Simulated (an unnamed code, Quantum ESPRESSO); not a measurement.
# Evanescent states of HfO2, fluorite type, lattice constant set to 4.993 Å, part 4 of 4

Aim: how fast states decay in the gap of HfO2, fluorite type, lattice constant set to 4.993 Å.

Quantum ESPRESSO 7.5; plane-wave DFT, LDA, JTH PAW pseudopotentials; cross-check by the unnamed code with PAW datasets.

So far. Step 2 (Self-consistent run): The run needed 12 iterations to bring the estimated error under 1e-09 Ry. Step 5 (Complex bands with pwcond.x, with kind = 1): The message: “do_cond (5010): reading inputcond namelist”. The namelist reader stops at a key that the namelist doesn't hold; the line has to be put right or, where the proper key already stands in the input, deleted.

## 6. The same in the unnamed code (continued)

Level of this step: plane-wave DFT, LDA, unnamed-code PAW (unnamed code).

K across = (0, 0) in the cell's reciprocal vectors. Re kz of states that move upwards against energy, zero at the highest filled level of the SCF mesh:

| energy (eV) | channel 1 (Å⁻¹) | channel 2 (Å⁻¹) | channel 3 (Å⁻¹) | channel 4 (Å⁻¹) |
| --- | --- | --- | --- | --- |
| -1.92 | -0.436 | -0.298 | - | - |
| -1.44 | -0.364 | -0.225 | 0.216 | 0.216 |
| -0.96 | -0.286 | -0.134 | 0.457 | 0.457 |
| -0.48 | -0.194 | - | - | - |
| 0.00 | - | - | - | - |
| 0.48 | - | - | - | - |
| 0.96 | - | - | - | - |
| 1.44 | - | - | - | - |
| 1.92 | - | - | - | - |
| 2.40 | - | - | - | - |
| 2.88 | - | - | - | - |
| 3.12 | - | - | - | - |
| 3.60 | - | - | - | - |
| 4.08 | 0.221 | 0.367 | 0.380 | - |
| 4.56 | -0.628 | - | - | - |
| 5.04 | -0.410 | - | - | - |
| 5.52 | -0.0950 | - | - | - |
| 6.00 | 0.0596 | - | - | - |
| 6.48 | 0.243 | - | - | - |
| 6.96 | 0.356 | - | - | - |
| 7.44 | 0.203 | 0.460 | - | - |

K across = (1/2, 0) in the cell's reciprocal vectors; values within 0.0025 1/Å of each other count once, columns are sorted by size at each energy, a dash where no further value was kept. The Im kz of the slowest decaying states by energy, zero at the highest filled level of the SCF mesh:

| energy (eV) | decay 1 (Å⁻¹) | decay 2 (Å⁻¹) | decay 3 (Å⁻¹) |
| --- | --- | --- | --- |
| -1.92 | 0.0320 | 0.267 | 1.20 |
| -1.44 | 0.273 | 0.422 | 1.17 |
| -0.96 | 0.364 | 0.512 | 1.14 |
| -0.48 | 0.214 | 0.420 | 0.571 |
| -0.24 | 0.280 | 0.441 | 0.594 |
| 0.00 | 0.329 | 0.457 | 0.612 |
| 0.24 | 0.367 | 0.470 | 0.626 |
| 0.72 | 0.425 | 0.488 | 0.644 |
| 1.20 | 0.467 | 0.495 | 0.651 |
| 1.68 | 0.494 | 0.497 | 0.648 |
| 2.16 | 0.483 | 0.516 | 0.636 |
| 2.64 | 0.463 | 0.519 | 0.621 |
| 2.88 | 0.448 | 0.510 | 0.616 |
| 3.36 | 0.407 | 0.462 | 0.614 |
| 3.84 | 0.341 | 0.358 | 0.620 |
| 4.32 | 0.219 | 0.629 | 0.640 |
| 4.80 | 0.428 | 0.640 | 1.46 |
| 5.28 | 0.465 | 0.653 | - |
| 5.76 | 0.290 | 0.448 | 0.670 |
| 6.00 | 0.344 | 0.427 | 0.680 |
| 6.48 | 0.361 | 0.417 | 0.702 |
| 6.96 | 0.242 | 0.463 | 0.724 |
| 7.44 | 0.124 | 0.491 | 0.741 |

K across = (1/2, 1/2) in the cell's reciprocal vectors; values within 0.0025 1/Å of each other count once, columns are sorted by size at each energy, a dash where no further value was kept. Im kz of the slowest decaying states against energy, zero at the highest filled level of the SCF mesh:

| energy (eV) | decay 1 (Å⁻¹) | decay 2 (Å⁻¹) | decay 3 (Å⁻¹) |
| --- | --- | --- | --- |
| -1.92 | 0.407 | 0.454 | 1.47 |
| -1.68 | 0.0865 | 0.425 | 1.45 |
| -1.44 | 0.270 | 0.283 | 0.440 |
| -1.20 | 0.364 | 0.399 | 0.452 |
| -0.96 | 0.425 | 0.432 | 0.463 |
| -0.72 | 0.406 | 0.471 | 0.486 |
| -0.48 | 0.335 | 0.477 | 0.531 |
| -0.24 | 0.0815 | 0.481 | 0.570 |
| 0.00 | 0.0586 | 0.484 | 0.604 |
| 0.24 | 0.386 | 0.485 | 0.634 |
| 0.72 | 0.481 | 0.579 | 0.684 |
| 0.96 | 0.477 | 0.635 | 0.706 |
| 1.20 | 0.470 | 0.679 | 0.726 |
| 1.44 | 0.461 | 0.714 | 0.745 |
| 1.68 | 0.450 | 0.743 | 0.762 |
| 1.92 | 0.435 | 0.766 | 0.777 |
| 2.16 | 0.417 | 0.786 | 0.792 |
| 2.40 | 0.395 | 0.802 | 0.805 |
| 2.64 | 0.368 | 0.815 | 0.818 |
| 2.88 | 0.333 | 0.826 | 0.830 |
| 3.12 | 0.288 | 0.835 | 0.840 |
| 3.36 | 0.225 | 0.841 | 0.851 |
| 3.60 | 0.112 | 0.845 | 0.860 |
| 3.84 | 0.848 | 0.867 | 1.13 |
| 4.08 | 0.830 | 0.849 | 0.876 |
| 4.32 | 0.791 | 0.849 | 0.883 |
| 4.56 | 0.749 | 0.846 | 0.889 |
| 4.80 | 0.701 | 0.842 | 0.895 |
| 5.28 | 0.569 | 0.830 | 0.903 |
| 5.52 | 0.420 | 0.821 | 0.907 |
| 5.76 | 0.395 | 0.810 | 0.870 |
| 6.00 | 0.460 | 0.797 | 0.825 |
| 6.24 | 0.500 | 0.774 | 0.782 |
| 6.48 | 0.528 | 0.712 | 0.764 |
| 6.72 | 0.549 | 0.631 | 0.743 |
| 6.96 | 0.223 | 0.565 | 0.717 |
| 7.20 | 0.578 | 0.687 | 0.829 |
| 7.44 | 0.588 | 0.650 | 0.878 |

K across = (1/4, 0) in the cell's reciprocal vectors; values within 0.0025 1/Å of each other count once, columns are sorted by size at each energy, a dash where no further value was kept. Im kz of the slowest decaying states against energy, zero at the highest filled level of the SCF mesh:

| energy (eV) | decay 1 (Å⁻¹) | decay 2 (Å⁻¹) | decay 3 (Å⁻¹) |
| --- | --- | --- | --- |
| -1.92 | 0.109 | 0.274 | 0.653 |
| -1.44 | 0.483 | 1.40 | - |
| -0.96 | 0.301 | 0.589 | 0.652 |
| -0.48 | 0.0981 | 0.410 | 0.655 |
| -0.24 | 0.108 | 0.162 | 0.445 |
| 0.00 | 0.179 | 0.203 | 0.472 |
| 0.24 | 0.225 | 0.233 | 0.494 |
| 0.72 | 0.276 | 0.288 | 0.525 |
| 1.20 | 0.305 | 0.330 | 0.544 |
| 1.68 | 0.322 | 0.358 | 0.552 |
| 2.16 | 0.328 | 0.375 | 0.551 |
| 2.64 | 0.324 | 0.383 | 0.540 |
| 2.88 | 0.317 | 0.382 | 0.530 |
| 3.36 | 0.288 | 0.367 | 0.500 |
| 3.84 | 0.219 | 0.314 | 0.445 |
| 4.32 | 0.325 | 0.597 | 0.641 |
| 4.80 | 0.0818 | 0.471 | 0.515 |
| 5.28 | 0.293 | 0.457 | 0.538 |
| 5.76 | 0.224 | 0.335 | 0.410 |
| 6.00 | 0.289 | 0.336 | 0.386 |
| 6.48 | 0.305 | 0.325 | 0.363 |
| 6.96 | 0.198 | 0.226 | 0.254 |
| 7.44 | 0.258 | 0.401 | 0.410 |

## 7. The arithmetic

T falls as exp(−2κd). With κ = 0.268 1/Å, 10 Å of barrier pass exp(−2 × 0.268 × 10) = 0.0047 of that channel, interfaces aside.

## 8. Summary of results

- gap on the SCF mesh: 3.71 eV
- smallest κ at mid-gap among the four k points, at the zone centre: 0.268 Å⁻¹
- peak of the smallest κ in the stop band at the zone centre: 0.268 Å⁻¹
- peak of the smallest κ in the stop band at (1/2, 0): 0.492 Å⁻¹
- peak of the smallest κ in the stop band at (1/2, 1/2): 0.485 Å⁻¹
- peak of the smallest κ in the stop band at (1/4, 0): 0.327 Å⁻¹
- energy of the peak at the zone centre, over the highest filled level: 1.92 eV
- peak at the zone centre by the unnamed code: 0.268 Å⁻¹

In words: With a gap of 3.71 eV on the mesh, the smallest κ at mid-gap among the four k points, at the zone centre is 0.268 Å⁻¹ (LDA, JTH PAW). For a barrier with the Fermi level at mid-gap the slowest state found, at the zone centre, loses a factor of ten in probability every 4.3 Å or so. Stop bands away from the zone centre are mostly wider than the gap, so their peaks can lie above the conduction bottom. At the zone centre pwcond's peak is 0.268 and the unnamed code's 0.268 1/Å, 0 % apart. The cell is the a/√2 one, turned by 45°, with two primitive cells, so X along [001] folds onto kz = 0. A semilocal gap is too small, often by a third to a half and by more in narrow-gap crystals, so real barriers decay faster. Spin-orbit coupling is left out; depending on the atoms that carry the levels of interest, it can split and shift them by tenths of an eV to an eV or more.

Measured cost of the runs behind these results (LDA, HfO2, 6 atoms, k-mesh 8×8×6), on shared hosts:

| program | run | cutoff | hardware | wall time |
| --- | --- | --- | --- | --- |
| unnamed code | SCF and transmission | 420 eV | 2 threads of AMD EPYC 9R45 (Zen 5) | 10 s |

[Hosts, paths, dates, database ids (printed as entryN), source tags and the programs' standing remarks are cut or masked in the printed files.]

[Maps of the electrostatic potential energy from the unnamed code leave out the sawtooth potential of an applied field or a dipole correction, so their vacuum need not be flat; planar profiles and work functions include it.]
